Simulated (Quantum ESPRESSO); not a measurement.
# Core-hole calculation of the P K edge in PIr2 (Fm-3m), part 2 of 4

What does one-electron theory with a core hole give for the P K edge of PIr2 (Fm-3m)?

Quantum ESPRESSO 7.5; X-ray absorption near-edge structure, plane-wave PAW PBEsol, one-electron final states by a Lanczos continued fraction.

So far. Step 2 (Ground state of the crystal): The mesh shows no gap, so the system is treated as a metal and the core electron is put at the Fermi level (neutral cell). Step 3 (Spectrum without a core hole, P atom 3): Main maxima below 24 eV (height): 2.3 eV (1.24), 3.9 eV (1.58), 8.4 eV (2.06), 11.2 eV (1.18), 13.9 eV (1.04) and 17.6 eV (1.05). A K edge sees empty p states on the absorber.

The database entry behind the starting cell differs from later determinations by our own check (0.1 to 0.3 % short, probably kX units), so it need not match the best structure at ambient conditions.

## 6. The atom with a core hole

Level of this step: all-electron atom with a core hole and its PAW potential, PBEsol, scalar-relativistic (Quantum ESPRESSO).

The final state has one core electron fewer, so a PAW data set is made for an atom with that hole.

P.pbesol-nl-kjpaw-1sch.ld1.in

```
&input
   title='P', zed=15., rel=1, iswitch=3, dft='PBESOL',
   config='1s1 2s2 2p6 3s2 3p4 3d-1'
/
&inputp
   file_pseudopw='P.pbesol-nl-kjpaw-1sch.UPF', author='',
   lpaw=.true.,
   pseudotype=3,
   lloc=2,
   which_augfun='PSQ',
   rmatch_augfun_nc=.true.,
   nlcc=.true.,
   new_core_ps=.true.,
   rcore=1.5,
   tm=.true.,
   zval=6,
   lgipaw_reconstruction=.true., use_paw_as_gipaw=.true.
/
5
3S  1  0  2.00  0.00  1.50  1.80  0.0
3S  1  0  0.00  6.00  1.50  1.80  0.0
3P  2  1  4.00  0.00  1.50  1.80  0.0
3P  2  1  0.00  3.00  1.50  1.80  0.0
3D  3  2  0.00  1.50  1.70  1.70  0.0
```

Started as:

```sh
ld1.x < P.pbesol-nl-kjpaw-1sch.ld1.in > P.pbesol-nl-kjpaw-1sch.ld1.out
```

Output:

```text
     [... banner and references ...]
PAW data will be used for GIPAW calculation
     --------------------------- All-electron run ----------------------------

     P
     scalar relativistic calculation

     atomic number is 15.00
     dft =PBESOL   lsd =0 sic =0 latt =0  beta=0.20 tr2=1.0E-14
     Exchange-correlation= PBESOL
                           (   1   4  10   8   0   0   0)
     mesh =1147 r(mesh) = 101.18493 a.u. xmin = -7.00 dx = 0.01250
     1 Ry =  13.60569312 eV, c = 137.03599908

     n l     nl                  e(Ry)          e(Ha)          e(eV)
     1 0     1S 1( 1.00)      -164.1068       -82.0534     -2232.7866
     2 0     2S 1( 2.00)       -14.8597        -7.4298      -202.1763
     2 1     2P 1( 6.00)       -11.5327        -5.7663      -156.9103
[...]
final scf error:  6.3E-15 reached in  33 iterations

     Etot =    -524.574646 Ry,    -262.287323 Ha,   -7137.201649 eV

     Ekin =     525.543889 Ry,     262.771945 Ha,    7150.388877 eV
     Encl =   -1281.256246 Ry,    -640.628123 Ha,  -17432.379293 eV
     Eh   =     268.473324 Ry,     134.236662 Ha,    3652.765662 eV
     Exc  =     -37.335613 Ry,     -18.667807 Ha,    -507.976895 eV

     normalization and overlap integrals

     s(1S/1S) =  1.000000  <r> =   0.1017  <r2> =    0.0139  r(max) =   0.0667
     s(1S/2S) = -0.000988
     s(1S/3S) = -0.000303
     s(2S/2S) =  1.000000  <r> =   0.4930  <r2> =    0.2891  r(max) =   0.4033
     s(2S/3S) = -0.000161
     s(2P/2P) =  1.000000  <r> =   0.4445  <r2> =    0.2467  r(max) =   0.3261
     s(2P/3P) = -0.000117
     s(3S/3S) =  1.000000  <r> =   1.7339  <r2> =    3.5003  r(max) =   1.4433
     s(3P/3P) =  1.000000  <r> =   2.0623  <r2> =    5.1203  r(max) =   1.5951

[...]
final scf error:  6.3E-15 reached in  33 iterations

     Etot =    -524.574646 Ry,    -262.287323 Ha,   -7137.201649 eV

     Ekin =     525.543889 Ry,     262.771945 Ha,    7150.388877 eV
     Encl =   -1281.256246 Ry,    -640.628123 Ha,  -17432.379293 eV
     Eh   =     268.473324 Ry,     134.236662 Ha,    3652.765662 eV
     Exc  =     -37.335613 Ry,     -18.667807 Ha,    -507.976895 eV

     normalization and overlap integrals

     s(1S/1S) =  1.000000  <r> =   0.1017  <r2> =    0.0139  r(max) =   0.0667
     s(1S/2S) = -0.000988
     s(1S/3S) = -0.000303
     s(2S/2S) =  1.000000  <r> =   0.4930  <r2> =    0.2891  r(max) =   0.4033
     s(2S/3S) = -0.000161
     s(2P/2P) =  1.000000  <r> =   0.4445  <r2> =    0.2467  r(max) =   0.3261
     s(2P/3P) = -0.000117
     s(3S/3S) =  1.000000  <r> =   1.7339  <r2> =    3.5003  r(max) =   1.4433
     s(3P/3P) =  1.000000  <r> =   2.0623  <r2> =    5.1203  r(max) =   1.5951

     ------------------------ End of All-electron run ------------------------

     ---------------------- Testing the pseudopotential ----------------------

     P
     scalar relativistic calculation

     atomic number is 15.00   valence charge is  6.00
     dft = SLA  PW   PSX  PSC   lsd =0 sic =0 latt =0  beta=0.20 tr2=1.0E-14
     mesh =1147 r(mesh) = 101.18493 xmin = -7.00 dx = 0.01250

     n l     nl             e AE (Ry)        e PS (Ry)    De AE-PS (Ry)
     1 0     3S   1( 2.00)       -1.20669       -1.20669        0.00000
     2 1     3P   1( 4.00)       -0.52107       -0.52108        0.00000

     eps = 7.2E-15  iter =  4

     Etot =    -524.574646 Ry,    -262.287323 Ha,   -7137.201649 eV
     Etotps =   -52.307589 Ry,     -26.153795 Ha,    -711.681009 eV

     Ekin =      25.887008 Ry,      12.943504 Ha,     352.210688 eV
     Encl =     -57.630675 Ry,     -28.815338 Ha,    -784.105280 eV
     Ehrt =      16.771688 Ry,       8.385844 Ha,     228.190442 eV
     Ecxc =     -37.335611 Ry,     -18.667805 Ha,    -507.976859 eV
     (Ecc =      -0.395143 Ry,      -0.197572 Ha,      -5.376198 eV)

     ---------------------- End of pseudopotential test ----------------------
```

It took 0.74 s on 1 MPI rank of Arm Neoverse V1, shared host; peak memory 0.12 GiB.

Removing the core electron and adding it to the valence shell costs the free atom 2150.4 eV.

## 7. Supercell with XCH, P atom 3

The holes are 5.5 Å apart. The excited electron is kept in the cell, where it fills the lowest empty states and screens the hole.

scf.in

```
&control
   calculation='scf', prefix='x', pseudo_dir='../pp', outdir='tmp', tprnfor=.true.
/
&system
   ibrav=0, nat=12, ntyp=3, nbnd=58
   ecutwfc=40, ecutrho=340
   occupations='smearing', smearing='mv', degauss=0.015
/
&electrons
   conv_thr=1.2e-07, electron_maxstep=120
   mixing_beta=0.5
/
ATOMIC_SPECIES
Ir 1.0 Ir.pbesol-n-kjpaw.UPF
P0 1.0 P.pbesol-nl-kjpaw-1sch.UPF
P 1.0 P.pbesol-nl-kjpaw.UPF
CELL_PARAMETERS angstrom
  0.00000000 -5.53500000 0.00000000
  -5.53500000 0.00000000 0.00000000
  0.00000000 0.00000000 -5.53500000
ATOMIC_POSITIONS crystal
Ir   0.25000000 0.25000000 0.25000000
Ir   0.75000000 0.25000000 0.75000000
Ir   0.25000000 0.75000000 0.75000000
Ir   0.75000000 0.75000000 0.25000000
Ir   0.75000000 0.75000000 0.75000000
Ir   0.25000000 0.75000000 0.25000000
Ir   0.75000000 0.25000000 0.25000000
Ir   0.25000000 0.25000000 0.75000000
P0   0.00000000 0.00000000 0.00000000
P    0.50000000 0.00000000 0.50000000
P    0.00000000 0.50000000 0.50000000
P    0.50000000 0.50000000 0.00000000
K_POINTS automatic
5 5 5 0 0 0
```

Started as:

```sh
OMP_NUM_THREADS=1 mpirun --oversubscribe --bind-to none -np 4 pw.x -nk 4 -in scf.in > scf.out
```

Output:

```text
     [... banner and references ...]
[banner, memory and clock lines left out]
using ibrav=0 with symmetry is DISCOURAGED, use correct ibrav instead

     G-vector sticks info

     bravais-lattice index     =            0
     lattice parameter (alat)  =      10.4596  a.u.
     unit-cell volume          =    1144.3252 (a.u.)^3
     number of atoms/cell      =           12
     number of atomic types    =            3
     number of electrons       =        93.00
     number of Kohn-Sham states=           58
     kinetic-energy cutoff     =      40.0000  Ry
     charge density cutoff     =     340.0000  Ry
     scf convergence threshold =      1.2E-07
     mixing beta               =       0.5000
     number of iterations used =            8  plain     mixing
     Exchange-correlation= SLA  PW   PSX  PSC
                           (   1   4  10   8   0   0   0)

     celldm(1)=  10.459634  celldm(2)=   0.000000  celldm(3)=   0.000000
     celldm(4)=   0.000000  celldm(5)=   0.000000  celldm(6)=   0.000000

     crystal axes: (cart. coord. in units of alat)
               a(1) = (   0.000000  -1.000000   0.000000 )
               a(2) = (  -1.000000   0.000000   0.000000 )
               a(3) = (   0.000000   0.000000  -1.000000 )

     reciprocal axes: (cart. coord. in units 2 pi/alat)
               b(1) = ( -0.000000 -1.000000 -0.000000 )
               b(2) = ( -1.000000 -0.000000 -0.000000 )
               b(3) = ( -0.000000 -0.000000 -1.000000 )

     PseudoPot. #1 for Ir:     Pseudo is Projector augmented-wave + core cor, Zval =  9.0

     ../pp/P.pbesol-nl-kjpaw-1sch.UPF
     Pseudo is Projector augmented-wave + core cor, Zval =  6.0
[...]
k =-0.0000-0.0000-0.0000 (  4945 PWs)   bands (ev):

     0.4546   2.6418   3.9150   3.9150   6.9945   6.9945   6.9945   8.5045
     8.5045   8.5045  10.4539  10.4539  10.5704  10.5704  10.5704  11.0018
    11.0018  11.0018  11.3348  11.3348  11.3348  11.3416  11.3416  11.3416
    11.5170  11.5960  11.5960  13.9464  13.9464  13.9464  14.0047  14.0047
    14.0047  15.3423  15.3423  15.3423  15.5288  15.5288  15.5288  15.8877
    15.8877  15.8877  16.2046  16.3669  16.3944  16.3944  17.9293  17.9293
    17.9293  17.9837  17.9837  17.9837  18.0787  18.0787  20.2950  20.2950
    20.2950  21.2913

     [... bands of 9 further k-points ...]

     the Fermi energy is    16.6161 ev

!    total energy              =   -5908.07004625 Ry
     total all-electron energy =   -287740.307859 Ry
     estimated scf accuracy    <       0.00000002 Ry
     smearing contrib. (-TS)   =       0.00009763 Ry
     internal energy E=F+TS    =   -5908.07014388 Ry

     The total energy is F=E-TS. E is the sum of the following terms:
     one-electron contribution =     154.69921258 Ry
     hartree contribution      =      32.03655923 Ry
     xc contribution           =    -207.25282597 Ry
     ewald contribution        =    -458.00581614 Ry
     one-center paw contrib.   =   -5429.54727358 Ry

     convergence has been achieved in  11 iterations

     Forces acting on atoms (cartesian axes, Ry/au):

     atom    1 type  1   force =    -0.00000996   -0.00000996   -0.00000996
     atom    2 type  1   force =    -0.00000996    0.00000996    0.00000996
     atom    3 type  1   force =     0.00000996   -0.00000996    0.00000996
[...]
atom   11 type  3   force =    -0.00000000   -0.00000000   -0.00000000
     atom   12 type  3   force =    -0.00000000   -0.00000000   -0.00000000

     Total force =     0.000049     Total SCF correction =     0.000519
     SCF correction compared to forces is large: reduce conv_thr to get better values

     XML data file, charge density, pseudopotentials, collected wavefunctions
```

Wall time 44 s (4 MPI ranks); peak memory 0.24 GiB; 2.9 min of CPU time.

Energy with the hole: -3914906.328 eV, cores included.

## 8. Spectrum with XCH, P atom 3

The Lanczos recursion gives the spectrum without computing empty bands; each polarisation needs a run of its own on the full k mesh. xe0 is set between filled and empty states, and states below it are cut, here at the Fermi level, which holds the excited electron. The file of filecore holds the core orbital, taken from the hole-free data set.

xspectra.in

```
&input_xspectra
   calculation='xanes_dipole', edge='K'
   prefix='x', outdir='tmp', xiabs=2, xe0=16.6161
   xonly_plot=.false., x_save_file='xanes.sav'
   xniter=3000, xcheck_conv=20, xerror=0.005
   xcoordcrys=.false., xepsilon(1)=1, xepsilon(2)=0, xepsilon(3)=0
/
&plot
   xnepoint=413, xemin=-10, xemax=45, terminator=.true., cut_occ_states=.true.
   xgamma=0.4
/
&pseudos
   filecore='../P.wfc'
/
&cut_occ
   cut_desmooth=0.1, cut_stepl=0.05, cut_stepu=0.05, cut_ierror=1e-5
/
6 6 6 0 0 0
```

Started as:

```sh
OMP_NUM_THREADS=1 mpirun --oversubscribe --bind-to none -np 4 xspectra.x -nk 4 -in xspectra.in > xspectra.out
```

Output:

```text
     [... banner and references ...]
Reading input_file

     calculation: xanes_dipole

     xepsilon  [cartesian coordinates]:   1.000000   0.000000   0.000000

     xonly_plot: FALSE
        => complete calculation: Lanczos + spectrum plot

     filecore (core-wavefunction file): ../P.wfc

     main plot parameters:
        cut_occ_states: TRUE
        gamma_mode:  constant
        -> using xgamma [eV]:  0.40
        xemin [eV]: -10.00
        xemax [eV]:  45.00
        xnepoint:  413
        xe0 [eV]:  16.616100 (energy zero read in input file)

     WARNING: variable ef_r is obsolete

                      Reading SCF save directory: x.save

     tmp/x.save/

     Exchange-correlation= PBESOL
                           (   1   4  10   8   0   0   0)

     G-vector sticks info

                           Getting the Fermi energy

     From SCF save directory:
        ehomo [eV]:   16.8668 (highest occupied level)
        elumo [eV]:   16.9864 (lowest occupied level)
        ef    [eV]:   16.8668

     -> ef (in eV) will be written in x_save_file

                           Energy zero of the spectrum

     -> ef will NOT be used as energy zero of the spectrum
       (because xe0 read in input file)

     G-vector sticks info

     bravais-lattice index     =            0
     lattice parameter (alat)  =      10.4596  a.u.
     unit-cell volume          =    1144.3252 (a.u.)^3
     number of atoms/cell      =           12
     number of atomic types    =            3
     number of electrons       =        93.00
     number of Kohn-Sham states=           58
     kinetic-energy cutoff     =      40.0000  Ry
     charge density cutoff     =     340.0000  Ry
     Exchange-correlation= PBESOL
                           (   1   4  10   8   0   0   0)

     celldm(1)=  10.459634  celldm(2)=   0.000000  celldm(3)=   0.000000
     celldm(4)=   0.000000  celldm(5)=   0.000000  celldm(6)=   0.000000

     crystal axes: (cart. coord. in units of alat)
               a(1) = (   0.000000  -1.000000   0.000000 )
               a(2) = (  -1.000000   0.000000   0.000000 )
               a(3) = (   0.000000   0.000000  -1.000000 )

     reciprocal axes: (cart. coord. in units 2 pi/alat)
               b(1) = ( -0.000000 -1.000000 -0.000000 )
               b(2) = ( -1.000000 -0.000000 -0.000000 )
               b(3) = ( -0.000000 -0.000000 -1.000000 )

     PseudoPot. #1 for Ir:     Pseudo is Projector augmented-wave + core cor, Zval =  9.0

     ../pp/P.pbesol-nl-kjpaw-1sch.UPF
     Pseudo is Projector augmented-wave + core cor, Zval =  6.0
     Shape of augmentation charge: PSQ
     Using radial grid of 1147 points,  4 beta functions with:
                l(1) =   0
                l(2) =   0
                l(3) =   1
                l(4) =   1
     Q(r) pseudized with 0 coefficients

     ../pp/P.pbesol-nl-kjpaw.UPF
     Pseudo is Projector augmented-wave + core cor, Zval =  5.0
     Shape of augmentation charge: PSQ
     Using radial grid of 1147 points,  4 beta functions with:
                l(1) =   0
                l(2) =   0
                l(3) =   1
                l(4) =   1
     Q(r) pseudized with 0 coefficients

     atomic species   valence    mass     pseudopotential
     Ir                9.00     1.00000     Ir( 1.00)
     P0                6.00     1.00000     P ( 1.00)
     P                 5.00     1.00000     P ( 1.00)

     48 Sym. Ops., with inversion, found

   Cartesian axes

     site n.     atom                  positions (alat units)
         1        Ir     tau(   1) = (  -0.2500000  -0.2500000  -0.2500000  )
         2        Ir     tau(   2) = (  -0.2500000  -0.7500000  -0.7500000  )
         3        Ir     tau(   3) = (  -0.7500000  -0.2500000  -0.7500000  )
         4        Ir     tau(   4) = (  -0.7500000  -0.7500000  -0.2500000  )
         5        Ir     tau(   5) = (  -0.7500000  -0.7500000  -0.7500000  )
         6        Ir     tau(   6) = (  -0.7500000  -0.2500000  -0.2500000  )
         7        Ir     tau(   7) = (  -0.2500000  -0.7500000  -0.2500000  )
         8        Ir     tau(   8) = (  -0.2500000  -0.2500000  -0.7500000  )
         9        P0     tau(   9) = (   0.0000000   0.0000000   0.0000000  )
        10        P      tau(  10) = (   0.0000000  -0.5000000  -0.5000000  )
        11        P      tau(  11) = (  -0.5000000   0.0000000  -0.5000000  )
        12        P      tau(  12) = (  -0.5000000  -0.5000000   0.0000000  )

     number of k points=   216  Marzari-Vanderbilt smearing, width (Ry)=  0.0150

     Number of k-points >= 100: set verbosity='high' to print them.

     Dense  grid:   121409 G-vectors     FFT dimensions: (  64,  64,  64)

     Smooth grid:    39127 G-vectors     FFT dimensions: (  45,  45,  45)

     The potential is recalculated from file :
     tmp/x.save/charge-density

     Starting wfcs are   88 atomic wfcs
     Checking if some PAW data can be deallocated...

               Reading core wavefunction file for the absorbing atom

     ../P.wfc successfully read

                              Attributing the PAW radii
                     for the absorbing atom [units: Bohr radius]

        PAW proj 1: r_paw(l= 0)= 2.70  (1.5*r_cut)
        PAW proj 2: r_paw(l= 0)= 2.70  (1.5*r_cut)
        PAW proj 3: r_paw(l= 1)= 2.70  (1.5*r_cut)
        PAW proj 4: r_paw(l= 1)= 2.70  (1.5*r_cut)

        NB: The calculation will not necessary use all these r_paw values.
            - For a edge in the electric-dipole approximation,
              only the r_paw(l=1) values are used.
            - For a K edge in the electric-quadrupole approximation,
              only the r_paw(l=2) values are used.

            - For a L2 or L3 edge in the electric-quadrupole approximation,

              all projectors (s, p and d) are used.

                          Starting XANES calculation
                     in the electric dipole approximation

     Method of calculation based on the Lanczos recursion algorithm
        - STEP 1: Construction of a kpoint-dependent Lanczos basis,
          in which the Hamiltonian is tridiagonal (each 'iter'
          corresponds to the calculation of one more Lanczos vector)
        - STEP 2: Calculation of the cross-section as a continued fraction
          averaged over the k-points.

     ... Begin STEP 1 ...

        Radial transition matrix element(s) used in the calculation of the
        initial vector of the Lanczos basis (|tilde{phi}_abs> normalized)
        | For PAW proj. (l=1) #1: radial matrix element =   0.021024087
        | For PAW proj. (l=1) #2: radial matrix element =   0.030591072

NB: the    54 k-point are not all listed below because npool=  4
        |-------------------------------------------------------------
        ! k-point #     1:  (-0.0000, -0.0000, -0.0000),  0.0093,   1
        |-------------------------------------------------------------
 okvan= T
        |   Norm of the initial Lanczos vector: 0.20492938E-01
        |   Estimated error at iter     20:   1.00698060
        |   Estimated error at iter     40:   0.48062789
        |   Estimated error at iter     60:   0.47457215
        |   Estimated error at iter     80:   0.03845827
        |   Estimated error at iter    100:   0.01431112
        !   => CONVERGED at iter    120 with error=  0.00093260
        |-------------------------------------------------------------
        ! k-point #     2:  (-0.0000, -0.0000, -0.1667),  0.0093,   1
        |-------------------------------------------------------------
 okvan= T
        |   Norm of the initial Lanczos vector: 0.20491947E-01
[...]
!   => CONVERGED at iter    220 with error=  0.00133329
        |-------------------------------------------------------------
     [... 51 further k-points ...]
        ! k-point #    54:  (-0.3333, -0.1667, -0.8333),  0.0093,   1
        |-------------------------------------------------------------
 okvan= T
        |   Norm of the initial Lanczos vector: 0.20491911E-01
[...]
|   Estimated error at iter    280:   0.00766582
        |   Estimated error at iter    300:   0.01087087
        |   Estimated error at iter    320:   0.00513565
        !   => CONVERGED at iter    340 with error=  0.00268960

     Results of STEP 1 successfully written in x_save_file
     x_save_file name:
     ->  xanes.sav
     x_save_file version:  2

     ... End STEP 1 ...

     ... Begin STEP 2 ...

     The spectrum is calculated using the following parameters:
        xe0 [eV]:   16.6161
        the occupied states are elimintate from the spectrum
        xemin [eV]: -10.00
        xemax [eV]:  45.00
        xnepoint:  413
        constant broadening parameter [eV]:    0.400
        Core level energy [eV]:  -2146.
         (from electron binding energy of neutral atoms in X-ray data booklet)

     Cross-section successfully written in xanes.dat

     ... End STEP 2 ...

                                END JOB XSpectra
```

Wall time 1.9 min (4 MPI ranks); peak memory 0.19 GiB; 7.7 min of CPU time.

The P K spectrum, P atom 3, excited-electron core hole (neutral cell) (energy from the energy zero of the input (xe0, at the border of filled and empty states); intensity scaled to a mean of 1 over the first 20 eV; the points at xe0, where the cut of filled states can leave a spike, are interpolated):

| E (eV) | intensity |
| --- | --- |
| -2.00 | 0.08 |
| -1.25 | 0.11 |
| -0.50 | 0.21 |
| 0.25 | 0.53 |
| 1.00 | 1.39 |
| 1.75 | 2.17 |
| 2.50 | 1.79 |
| 3.25 | 1.70 |
| 4.00 | 1.13 |
| 4.75 | 1.00 |
| 5.50 | 1.29 |
| 6.25 | 1.54 |
| 7.00 | 1.41 |
| 7.75 | 1.51 |
| 8.50 | 1.06 |
| 9.25 | 0.58 |
| 10.00 | 0.64 |
| 10.75 | 0.91 |
| 11.50 | 0.66 |
| 12.25 | 0.62 |
| 13.00 | 0.81 |
| 13.75 | 0.73 |
| 14.50 | 0.72 |
| 15.25 | 0.62 |
| 16.00 | 0.79 |
| 16.75 | 0.93 |
| 17.50 | 0.67 |
| 18.25 | 0.54 |
| 19.00 | 0.52 |
| 19.75 | 0.57 |
| 20.50 | 0.72 |
| 21.25 | 0.41 |
| 22.00 | 0.33 |
| 22.75 | 0.44 |
| 23.50 | 0.49 |
| 24.25 | 0.52 |
| 25.00 | 0.51 |
| 25.75 | 0.52 |
| 26.50 | 0.75 |
| 27.25 | 0.77 |
| 28.00 | 0.68 |
| 28.75 | 0.91 |
| 29.50 | 1.01 |
| 30.25 | 1.03 |
| 31.00 | 1.18 |
| 31.75 | 0.99 |

Main maxima below 24 eV (height): 1.6 eV (2.20), 6.4 eV (1.55), 7.8 eV (1.51), 10.6 eV (0.96), 13.0 eV (0.81) and 16.7 eV (0.93). 

The total-energy difference is 2153.78 eV. One term is added: -15.96 eV, since the hole is spin-paired here and a spin-polarised one costs that much less in the free atom (computed apart). The photon energy is then 2137.82 eV. The functional leaves an error in such absolute values: in the free atom PBEsol prices this hole 4.1 eV below PBE (computed apart), and PBE is itself good to a few eV.

(Continued in part 3 of 4.)

[Banner, clock and machine lines of the logs are left out without a mark of their own.]

[Logs are printed without paths, hosts, clocks, repeated set-up lines and the standing remarks that a program may print on its own settings, such as how far it seeks lower states.]

[Hosts, paths, dates, database ids (printed as entryN), source tags and the programs' standing remarks are cut or masked in the printed files.]

[Lists of maxima count a maximum above −3 eV only where it reaches 4 % of the highest in the window and stands out from its surroundings by 2 % of it (1.5 % where it reaches 55 %); shoulders and weaker maxima are passed over, and of the rest the first, up to two pre-edge ones and the few strongest are named.]
